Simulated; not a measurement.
**Al(111) + 4 layers Os(0001) / 4.0 Å vacuum / Al(111): current against voltage**

Wanted: I(V), the biased transmission and the potential profile of Al(111) + 4 layers Os(0001) / 4.0 Å vacuum / Al(111).

Method: plane-wave DFT, PBE, PAW files; density and current solved under bias between two reservoirs (Landauer), atoms on ideal sites; PAW set soft_1.

**1. The starting structure**

The cell holds 26 atoms: 22 Al and 4 Os. Cell: a = 2.862 Å, b = 2.862 Å, c = 72.808 Å, α = 90.0°, β = 90.0°, γ = 120.0°. It derives from Al and Os. Regions: left lead, 15 atoms (11 Al and 4 Os); right lead, 11 atoms (11 Al). Vacuum lies along c.

**2. Under bias**

The density is solved on a 8×8 mesh with one point along the slab's normal, since vacuum closes the cell; the transmission takes a finer 18×18 mesh, because tunnelling weighs small parts of the zone. The current is taken at 300 K, and the energy step of 0.036 eV resolves that Fermi function; the density is filled with the wider smearing of 0.1 eV, which the coarser mesh needs. The outer part of each lead acts as a reservoir. Both signs of the bias are run because the two electrodes differ.

input.yaml reads:

```yaml
crystal:
  lattice:
    - [2.862347037, 0.0, 0.0]
    - [-1.4311735185, 2.4788652485, 0.0]
    - [0.0, 0.0, 72.8077277977]
  atoms:
    - { symbol: Al, position: [0.0, 0.0, 0.0961436404] }
    - { symbol: Al, position: [0.3333333333, 0.6666666667, 0.1282432079] }
    - { symbol: Al, position: [0.6666666667, 0.3333333333, 0.1603427753] }
    - { symbol: Al, position: [0.0, 0.0, 0.1924423427] }
    - { symbol: Al, position: [0.3333333333, 0.6666666667, 0.2245419102] }
    - { symbol: Al, position: [0.6666666667, 0.3333333333, 0.2566414776] }
    - { symbol: Al, position: [0.0, 0.0, 0.2887410451] }
    - { symbol: Al, position: [0.3333333333, 0.6666666667, 0.3208406125] }
    - { symbol: Al, position: [0.6666666667, 0.3333333333, 0.35294018] }
    - { symbol: Al, position: [0.0, 0.0, 0.3850397474] }
    - { symbol: Al, position: [0.3333333333, 0.6666666667, 0.4171393149] }
    - { symbol: Os, position: [0.6666666667, 0.3333333333, 0.4467222934] }
    - { symbol: Os, position: [0.3333333333, 0.6666666667, 0.4737886829] }
    - { symbol: Os, position: [0.6666666667, 0.3333333333, 0.5008550725] }
    - { symbol: Os, position: [0.3333333333, 0.6666666667, 0.527921462] }
    - { symbol: Al, position: [0.3333333333, 0.6666666667, 0.5828606851] }
    - { symbol: Al, position: [0.6666666667, 0.3333333333, 0.6149602526] }
    - { symbol: Al, position: [0.0, 0.0, 0.64705982] }
    - { symbol: Al, position: [0.3333333333, 0.6666666667, 0.6791593875] }
    - { symbol: Al, position: [0.6666666667, 0.3333333333, 0.7112589549] }
    - { symbol: Al, position: [0.0, 0.0, 0.7433585224] }
    - { symbol: Al, position: [0.3333333333, 0.6666666667, 0.7754580898] }
    - { symbol: Al, position: [0.6666666667, 0.3333333333, 0.8075576573] }
    - { symbol: Al, position: [0.0, 0.0, 0.8396572247] }
    - { symbol: Al, position: [0.3333333333, 0.6666666667, 0.8717567921] }
    - { symbol: Al, position: [0.6666666667, 0.3333333333, 0.9038563596] }
kpoints:
  mp_grid: { grid: [8, 8, 1] }
hamiltonian:
  xc: pbe
  pseudopotentials: { kind: paw, paw: { folder: soft_1 } }
scf:
  occupations: { method: fermi_dirac, width: 0.1 }
  max_iter: 80
output:
  current_voltage:
    leads: [[4, 5], [19, 20]]
    bias: [0.5, -0.5, 1.0, -1.0]
    kmesh: [18, 18]
    de: 0.036
    electrode_ends: [14, 15]
  write_potential: true
  write_density: true
  volumetric_format: npy
  elf: true
```

Started as:

```
> dft run input.yaml --threads 4 --pin off --max-ram 15360MiB --backend cpu --events-out ev --progress --plain --runs-dir out
```

Numbers of over 12 decimals in the logs are rounded to 6 here.

The log of the run:

```text
Engine: dft, x86_64-unknown-linux-gnu
Pseudopotentials: kind: paw
Pseudopotential: Al, paw, valence charge 3, recommended cutoff 420 eV (normal), soft_1/Al.paw
Pseudopotential: Os, paw, valence charge 16, recommended cutoff 420 eV (normal), soft_1/Os.paw
Functional definition: PBE
  parameter kappa = 0.804
  parameter beta = 0.066725
  exchange = pbe_x(kappa = kappa, mu = beta*pi^2/3)
  correlation = pbe_c(beta = beta)
Crystal: 26 atoms, lattice volume = 516.598 Å³
Basis set: ecut = 420 eV, 10119 PW (Γ)
Bands: 91, of which v1, the nominal top of the filled ones, is band 65 counted from 1 (64 counted from 0)
Symmetry: 6 space group operations
Space group: P3m1 (ITA 156), of the structure as read, at distance tolerance 8.0e-5 Å
k-points: 10 of 64 (time reversal used)
Non-local potential: Al, projectors of the file, l = 0: 2, l = 1: 2, l = 2: 1
Non-local potential: Os, projectors of the file, l = 0: 3, l = 1: 2, l = 2: 2, l = 3: 1
PAW form: soft (Blöchl's): semilocal exchange-correlation on the pseudo side does not see the compensation charge
PAW one-centre angular grid: Al, 110 points (default); XC on 64 Gauss nodes
PAW one-centre angular grid: Os, 590 points (default); XC on 64 Gauss nodes
Initial wavefunctions: pseudopotential atomic-orbital guess
Functional: x = pbe(κ = 0.804, μ = 0.219515), c = pbe(β = 0.066725)
SCF iter   1: F=—  HF=-57368.523186 eV  |F-HF|=—  |Δ(HF+E_count)|=         —  Δρ=2.99e-2  dr2=4.65e1  ethr=3.10e-3  ⟨swp⟩=12.1  Hψ=4886  notcnv=0  defer=14
preconditioner: auto → LDOS  [metal: Δε(μ)=0.019 eV  Ē_g=6.632 eV  σ=0.100 eV  W_gap=0.05  n_scr=50 (ndim 8)  ℏωp=16.2 eV  f_vac=0.134  D(μ)=12.35/eV (n_scr^D=48)  β→1.0]
SCF iter   2: F=—  HF=-57366.857350 eV  |F-HF|=—  |Δ(HF+E_count)|=    1.67e0  Δρ=1.67e-2  dr2=5.91e0  ethr=3.10e-3  ⟨swp⟩=5.9  Hψ=2422  notcnv=0  defer=52
SCF iter   3: F=—  HF=-57366.288848 eV  |F-HF|=—  |Δ(HF+E_count)|=   5.69e-1  Δρ=7.24e-3  dr2=8.03e-1  ethr=3.10e-3  ⟨swp⟩=4.3  Hψ=1990  notcnv=0  defer=51
SCF iter   4: F=—  HF=-57366.114975 eV  |F-HF|=—  |Δ(HF+E_count)|=   1.74e-1  Δρ=1.65e-3  dr2=3.93e-2  ethr=6.18e-4  ⟨swp⟩=2.6  Hψ=1838  notcnv=0  defer=50
SCF iter   5: F=—  HF=-57366.109522 eV  |F-HF|=—  |Δ(HF+E_count)|=   5.45e-3  Δρ=5.75e-4  dr2=5.69e-3  ethr=3.03e-5  ⟨swp⟩=2.8  Hψ=1541  notcnv=0  defer=50
SCF iter   6: F=—  HF=-57366.109604 eV  |F-HF|=—  |Δ(HF+E_count)|=   8.25e-5  Δρ=2.45e-4  dr2=9.58e-4  ethr=4.37e-6  ⟨swp⟩=2.1  Hψ=1279  notcnv=0  defer=50
SCF iter   7: F=—  HF=-57366.109651 eV  |F-HF|=—  |Δ(HF+E_count)|=   4.72e-5  Δρ=7.62e-5  dr2=5.89e-5  ethr=7.37e-7  ⟨swp⟩=2.0  Hψ=1288  notcnv=0  defer=50
SCF iter   8: F=—  HF=-57366.109632 eV  |F-HF|=—  |Δ(HF+E_count)|=   1.94e-5  Δρ=2.27e-5  dr2=7.08e-6  ethr=4.53e-8  ⟨swp⟩=2.4  Hψ=1421  notcnv=0  defer=50
SCF iter   9: F=—  HF=-57366.109633 eV  |F-HF|=—  |Δ(HF+E_count)|=   1.39e-6  Δρ=8.36e-6  dr2=1.22e-6  ethr=5.44e-9  ⟨swp⟩=2.2  Hψ=1270  notcnv=0  defer=50
SCF iter  10: F=—  HF=-57366.109633 eV  |F-HF|=—  |Δ(HF+E_count)|=   2.47e-7  Δρ=2.39e-6  dr2=1.06e-7  ethr=9.40e-10  ⟨swp⟩=2.0  Hψ=1178  notcnv=0  defer=50
SCF iter  11: F=-57366.109633 eV  HF=-57366.109633 eV  |F-HF|=2.12e-9  |Δ(HF+E_count)|=   1.86e-8  Δρ=6.36e-7  dr2=4.42e-9  ethr=7.69e-11  ⟨swp⟩=26.3  Hψ=4116  notcnv=0
SCF 1 converged in 11 iterations: F = -57366.109633 eV  dr2 = 4.42e-9
  greatest PAW one-centre occupation: 1.000 electrons in one spin orbital (limit 2), on the Os atom at site 13 (counted from 0), in its partial waves of l = 0
bias +0 V, iteration  1: dr2 1.91e-1 eV, mean Fermi level 7.6088 eV
bias +0 V, iteration  2: dr2 6.95e-4 eV, mean Fermi level 7.6078 eV
bias +0 V, iteration  3: dr2 9.34e-5 eV, mean Fermi level 7.6083 eV
bias +0 V, iteration  4: dr2 1.28e-5 eV, mean Fermi level 7.6083 eV
bias +0 V, iteration  5: dr2 4.62e-6 eV, mean Fermi level 7.6083 eV
bias +0 V, iteration  6: dr2 4.69e-7 eV, mean Fermi level 7.6082 eV
bias +0 V, iteration  7: dr2 1.26e-8 eV, mean Fermi level 7.6082 eV
bias +0.5 V, iteration  1: dr2 1.54e2 eV, mean Fermi level 7.5784 eV
bias +0.5 V, iteration  2: dr2 1.03e1 eV, mean Fermi level 7.5957 eV
bias +0.5 V, iteration  3: dr2 5.90e-1 eV, mean Fermi level 7.5964 eV
bias +0.5 V, iteration  4: dr2 1.55e-2 eV, mean Fermi level 7.5993 eV
bias +0.5 V, iteration  5: dr2 1.06e-3 eV, mean Fermi level 7.5996 eV
bias +0.5 V, iteration  6: dr2 3.66e-4 eV, mean Fermi level 7.5990 eV
bias +0.5 V, iteration  7: dr2 6.77e-5 eV, mean Fermi level 7.5990 eV
bias +0.5 V, iteration  8: dr2 7.60e-6 eV, mean Fermi level 7.5990 eV
bias +0.5 V, iteration  9: dr2 7.46e-7 eV, mean Fermi level 7.5990 eV
bias +0.5 V, iteration 10: dr2 9.92e-8 eV, mean Fermi level 7.5989 eV
bias -0.5 V, iteration  1: dr2 8.09e-1 eV, mean Fermi level 7.6003 eV
bias -0.5 V, iteration  2: dr2 1.68e-1 eV, mean Fermi level 7.6059 eV
bias -0.5 V, iteration  3: dr2 7.99e-4 eV, mean Fermi level 7.6102 eV
bias -0.5 V, iteration  4: dr2 3.76e-4 eV, mean Fermi level 7.6102 eV
bias -0.5 V, iteration  5: dr2 6.47e-5 eV, mean Fermi level 7.6098 eV
bias -0.5 V, iteration  6: dr2 1.80e-5 eV, mean Fermi level 7.6099 eV
bias -0.5 V, iteration  7: dr2 3.11e-6 eV, mean Fermi level 7.6098 eV
bias -0.5 V, iteration  8: dr2 8.30e-8 eV, mean Fermi level 7.6098 eV
bias +1 V, iteration  1: dr2 5.57e0 eV, mean Fermi level 7.5670 eV
bias +1 V, iteration  2: dr2 2.58e-1 eV, mean Fermi level 7.5844 eV
bias +1 V, iteration  3: dr2 2.33e-2 eV, mean Fermi level 7.5888 eV
bias +1 V, iteration  4: dr2 1.69e-3 eV, mean Fermi level 7.5907 eV
bias +1 V, iteration  5: dr2 3.23e-4 eV, mean Fermi level 7.5898 eV
bias +1 V, iteration  6: dr2 1.10e-4 eV, mean Fermi level 7.5894 eV
bias +1 V, iteration  7: dr2 1.81e-5 eV, mean Fermi level 7.5896 eV
bias +1 V, iteration  8: dr2 4.50e-7 eV, mean Fermi level 7.5898 eV
bias +1 V, iteration  9: dr2 6.95e-8 eV, mean Fermi level 7.5898 eV
bias -1 V, iteration  1: dr2 3.03e0 eV, mean Fermi level 7.5976 eV
bias -1 V, iteration  2: dr2 5.17e-1 eV, mean Fermi level 7.6096 eV
bias -1 V, iteration  3: dr2 2.05e-3 eV, mean Fermi level 7.6164 eV
bias -1 V, iteration  4: dr2 2.11e-3 eV, mean Fermi level 7.6174 eV
bias -1 V, iteration  5: dr2 6.90e-4 eV, mean Fermi level 7.6163 eV
bias -1 V, iteration  6: dr2 6.79e-5 eV, mean Fermi level 7.6163 eV
bias -1 V, iteration  7: dr2 5.60e-6 eV, mean Fermi level 7.6163 eV
bias -1 V, iteration  8: dr2 6.98e-7 eV, mean Fermi level 7.6162 eV
bias -1 V, iteration  9: dr2 7.90e-8 eV, mean Fermi level 7.6162 eV
transmission: 167 of 1591 steps passed
transmission: 323 of 1591 steps passed
[...]
transmission: 1591 of 1591 steps passed
WARN: The output density's exchange-correlation potential varies sharply where the density is thin. Do not read a vacuum level from v_tot or v_xc, or from such a field of the output density. On a cell that repeats whose density bears no net charge and no dipole along the vacuum's axis use v_es (v_loc + v_h of the components); under efield.dipole_correction with no amplitude use v_es + v_field, which holds any externa [...]
SCF converged after 11 iterations
Free energy (F): -57366.109633 eV
Harris-Foulkes:  -57366.109633 eV  (|F-HF|=2.12e-9)
Internal energy: -57365.711317 eV  (E = F + TS)
E sigma→0 (E₀):  -57365.910475 eV
Entropy (-TS):   -0.398317 eV (-15.320 meV/atom)
Fermi energy:    7.606272 eV
--- Per-component energies (eV) ---
  E_band       = -1211.869966
  E_kinetic    = 2453.835770
  E_local      = -477570.412028  (includes V_loc(G=0)·N_el)
  E_nonlocal   = 1006.451455
  E_hartree    = 237796.376596
  E_xc         = -1758.411877
  E_vxc        = -1618.363108  (∫ρ·V_xc dr)
  E_paw        = -46515.703490  (= ΣΔE_a)
  E_vpaw       = -1076.144124  (= ΣTr[D̂ρ^β])
  E_aug_tail   = 0.001856  (compensation charges beyond the density's cutoff)
  E_ewald      = 227222.150401
  E_smearing   = -0.398317  (= −TS)
  E_closure    = 0.000000  (closes the sum)
  Σ components = -57366.109633   (vs F -57366.109633, Δ=0.00e0)
--- Band table (eV; the first three rows and the last of 10) ---
  k-point 0: bands = [... 61 lower, 7.1235, 7.4073, 7.7503, 7.7503, 8.1689, 8.5871, 9.0448, 9.0667, ... 22 higher]
  k-point 1: bands = [... 61 lower, 7.0902, 7.4614, 7.6528, 7.8033, 8.1874, 8.7823, 9.0704, 9.1019, ... 22 higher]
  k-point 2: bands = [... 61 lower, 7.7195, 7.7549, 8.2713, 8.5732, 8.8722, 9.0389, 9.3000, 9.4642, ... 22 higher]
  k-point 9: bands = [... 61 lower, 6.5226, 6.5404, 6.5664, 6.7551, 6.7845, 6.8920, 6.9534, 6.9868, ... 22 higher]
--- Current–voltage curve ---
  leads      : [4, 5] from 7.00 to 30.37 and [19, 20] from 42.44 to 65.81 Å, reservoirs outside 21.87 and 50.94
  electrodes : end at 38.44 and 42.44 Å
  density    : 131 bands, filled at a thermal energy of 1.000e-1 eV; current at 300 K
  bias (V)   current (A)   every other point   every other energy   edges, levels   drop (V)   electrons moved   misfit (meV)   iterations
        +0      0.0000e0            0.0000e0             0.0000e0        0.0000e0     +0.000            0.00e0           16.9   7
      +0.5     4.2751e-6           3.4373e-6            4.2861e-6      3.6304e-10     +0.449           1.09e-3           16.2   10
      -0.5    -5.1340e-6          -4.3010e-6           -5.1464e-6      2.4302e-10     -0.447          -1.43e-3           16.7   8
        +1     9.5785e-6           9.4173e-6            9.5663e-6       5.9575e-9     +0.916           3.00e-3           17.6   9
        -1    -1.2066e-5          -1.0864e-5           -1.2087e-5       2.3832e-9     -0.911          -3.03e-3           15.2   9
  At 0 V the conductance is 7.0891e-6 S, 9.9912e13 S/m².
```

Elapsed: 3.8 min, on 4 threads of Intel Xeon Platinum 8375C at 2.90GHz (Ice Lake), shared host; peak memory 2.1 GiB; 14 min of CPU time.

In the SCF lines HF is the Harris–Foulkes energy and dr2 the Hartree energy of the density residual, in eV; the loop may stop once dr2 is under the threshold and the program's other checks hold. Hψ counts applications of the Hamiltonian.

Numbers from this step:

```yaml
free_energy: -57366.1096 eV
energy_at_zero_smearing: -57365.9105 eV
fermi_energy: 7.606 eV
conductance_at_0_v: 9.99e13 S/m²
conductance_at_0_v_per_cell: 0.09150 G₀
current_at_0p5_v: 4.28e-6 A
voltage_drop_at_0p5_v: 0.4486 V
current_at_minus_0p5_v: -5.13e-6 A
voltage_drop_at_minus_0p5_v: -0.4470 V
current_at_1_v: 9.58e-6 A
voltage_drop_at_1_v: 0.9155 V
current_at_minus_1_v: -1.21e-5 A
voltage_drop_at_minus_1_v: -0.9109 V
cell_area: 7.095 Å²
i_v_at_the_lowest_positive_bias_per_cell: 0.1104 G₀
```

Cell area 7.095 Å². Current through one cell, I against bias:

```csv
bias (V),"current through one cell, I (μA)"
-1.000,-12.1
-0.500,-5.13
0.000,0
0.500,4.28
1.000,9.58
```

Curves for up to five of the biases; the window between the two Fermi levels is ±V/2. The transmission per spin, zone mean by energy, zero at the mean Fermi level; read off at these points:

```csv
energy (eV),0 V,0.5 V,-0.5 V,1 V,-1 V
-0.792,-,-,-,0.0819,0.0629
-0.720,-,-,-,0.134,0.0683
-0.648,-,-,-,0.128,0.0806
-0.612,-,-,-,0.0877,0.0761
-0.540,-,0.124,0.0897,0.115,0.0734
-0.468,-,0.131,0.0891,0.117,0.0875
-0.396,-,0.112,0.110,0.129,0.131
-0.360,-,0.100,0.0979,0.159,0.111
-0.288,0.0772,0.0934,0.125,0.124,0.0758
-0.216,0.0976,0.0980,0.0868,0.102,0.0736
-0.180,0.122,0.0986,0.0760,0.106,0.0676
-0.144,0.107,0.0878,0.0718,0.0980,0.0674
-0.108,0.0869,0.0923,0.0719,0.107,0.0909
-0.036,0.0732,0.127,0.0793,0.101,0.156
0.000,0.0840,0.114,0.121,0.0875,0.159
0.036,0.0880,0.0955,0.161,0.0882,0.178
0.108,0.171,0.0888,0.168,0.134,0.237
0.144,0.164,0.0929,0.172,0.126,0.218
0.216,0.151,0.182,0.247,0.0950,0.203
0.288,0.247,0.146,0.218,0.0944,0.205
0.360,-,0.174,0.199,0.174,0.205
0.396,-,0.226,0.205,0.162,0.215
0.468,-,0.255,0.212,0.165,0.224
0.540,-,0.218,0.219,0.218,0.239
0.612,-,-,-,0.228,0.310
0.648,-,-,-,0.270,0.342
0.720,-,-,-,0.216,0.313
0.792,-,-,-,0.239,0.283
```

The open channels of the leads at 0 V, zone mean by energy, zero at the Fermi level:

```csv
energy (eV),channels left,channels right
-0.288,1.28,1.24
-0.252,1.28,1.28
-0.216,1.28,1.28
-0.180,1.28,1.32
-0.144,1.35,1.35
-0.108,1.35,1.32
-0.072,1.32,1.32
-0.036,1.32,1.30
0.000,1.34,1.34
0.036,1.34,1.37
0.072,1.37,1.37
0.108,1.37,1.37
0.144,1.37,1.37
0.180,1.30,1.30
0.216,1.30,1.37
0.252,1.37,1.37
0.288,1.37,1.43
```

Hartree potential energy less that at 0 V, planar mean against z:

```csv
z (Å),0.5 V (eV),-0.5 V (eV),1 V (eV),-1 V (eV)
0,-0.0168,-0.00735,-0.0295,-0.00718
5,0.214,-0.236,0.431,-0.461
10,0.239,-0.244,0.479,-0.485
15,0.233,-0.243,0.466,-0.478
20,0.225,-0.221,0.450,-0.442
25,0.220,-0.218,0.441,-0.444
30,0.208,-0.197,0.416,-0.398
35,0.116,-0.0855,0.245,-0.190
40,-0.186,0.167,-0.359,0.328
45,-0.221,0.223,-0.452,0.447
50,-0.223,0.224,-0.468,0.461
55,-0.238,0.235,-0.478,0.477
60,-0.254,0.246,-0.506,0.494
65,-0.254,0.254,-0.509,0.510
70,-0.150,0.132,-0.295,0.266
```

ELF in the ca plane at fractional y = 0.667, with atoms of Al and Os within 0.2 Å of it. It is the smooth field of the valence electrons, not physical close to the nuclei.

Ten even steps from '0' (0.10) to '9' (0.71), each cell a mean:
```
44333333323442333443210026999755666788887666
44334333323442333443210026899755666788887666
33343343343333433432110047998766788776678877
23434776443224457763100158731377888754457887
33436767433233367685100278312068887532246788
33336767433233367685100278324068887532246788
23435776443224457773100268620378888653357887
33343443343323434442100147997776788776678887
```
Columns run along c (16.0 Å, from fractional 0.45 to 0.67 of the cell), rows up along a (2.9 Å). Atoms in or near the plane, at fractional coordinates: Os at (0.47, 0.33), Os at (0.53, 0.33), Al at (0.58, 0.33).

Valence density in the ca plane at fractional y = 0.667, with atoms of Al and Os within 0.2 Å of it. It is the smooth field of the valence electrons, not physical close to the nuclei.

Ten steps, logarithmic in the rise over the least value, from '0' (0.0 e/Å³) to '9' (8.2 e/Å³), each cell a mean:
```
65433333345654333332100001122222222222222222
65433333345654333332100001122222222222222222
54444555444544445543100001222222222222222222
33346887543333468874200001111222222221122222
33357999643333589986210011100122222211112222
33358999643333589996210011100122222211112222
33346898543333478975200001111222222211122222
44444565444444446653100001222222222222222222
```
Columns run along c (16.0 Å, from fractional 0.45 to 0.67 of the cell), rows up along a (2.9 Å). Atoms in or near the plane, at fractional coordinates: Os at (0.47, 0.33), Os at (0.53, 0.33), Al at (0.58, 0.33).

Electrostatic potential energy in the ca plane at fractional y = 0.667, with atoms of Al and Os within 0.2 Å of it. With pseudopotentials it is smooth inside the atoms' cores, unlike the true potential.

Values in eV, 5 rows by 16 columns, each cell a mean:
```
-16   5   5  -2 -16   5   6  11  12   8   6   6  -6   4  -2   0
 -6   0 -10   1  -6   0  -8   9  11   5  -1   6  -1   6   2   3
  6 -23 -55  -1   6 -25 -53   3  10  -3  -1   4   7   9   8   7
  7 -28 -60  -2   7 -31 -59   1  10  -2   3   4   8   9   8   8
 -1  -6 -25   2  -1  -7 -24   8  11   1  -5   6   3   7   4   5
```
Columns run along c (16.0 Å, from fractional 0.45 to 0.67 of the cell; values clipped at the 3rd and 97th percentile), rows up along a (2.9 Å). Atoms in or near the plane, at fractional coordinates: Os at (0.47, 0.33), Os at (0.53, 0.33), Al at (0.58, 0.33).

The biased cycles converged, and the potential of a lead differs from one period to the next by at most 18 meV, within some hundredths of an eV as wanted.

By hand: at 1 V the transmission averages 0.123 per spin between −V/2 and V/2, so I ≈ G0 T V = 7.748×10⁻⁵ S × 0.123 × 1 V = 9.5e-6 A, against 9.6e-6 A from the program's sum.

**3. Differences of the sweep**

This step: plane-wave DFT, PBE, PAW files; density and current solved under bias between two reservoirs (Landauer), differences of the sweep; PAW set soft_1.

The dI/dV by differences by bias:

```csv
bias (V),dI/dV by differences (G0 a cell)
-0.750,0.179
-0.250,0.133
0.250,0.110
0.750,0.137
```

Rectification, by row:

```csv
|V| (V),I(+V) / |I(-V)|
0.5,0.8327
1,0.7939
```

**4. Results**

| Quantity | Value |
| --- | --- |
| conductance at 0 V | 1.0e14 S/m² |
| current density at -1 V | -1.70e14 A/m² |
| current density at -0.5 V | -7.24e13 A/m² |
| current density at 0.5 V | 6.03e13 A/m² |
| current density at 1 V | 1.35e14 A/m² |
| voltage drop at 1 V | 0.916 V |

**Reading.** The junction passes 1.3e14 A/m² at 1 V and has a conductance of 1.0e14 S/m² at 0 V. With 0.091 G0 per surface cell the junction lies between tunnelling and contact. 91.6 % of the bias falls between the cuts in the two leads at 1 V, the rest at the reservoirs. From 0.5 to 1 V in size, I/V changes by a factor of 1.1 on the positive branch (near linear) and 1.2 on the negative one (superlinear). At ±1 V the current is 1.3 times larger when the upper lead has the higher Fermi level, and the half mesh gives the same sense (1.2). On every other k-point the current differs by up to 20 % (at 0.5 V), so the mesh isn't converged. Spin-orbit coupling is left out, which matters for Os. Os(0001) is stretched by 4.7 % in plane to fit Al(111), at its own atomic volume.

[Logs are printed without paths, hosts, clocks, repeated set-up lines and the standing remarks that a program may print on its own settings, such as how far it seeks lower states.]

[Hosts, paths, dates, database ids (printed as entryN), source tags and the programs' standing remarks are cut or masked in the printed files.]
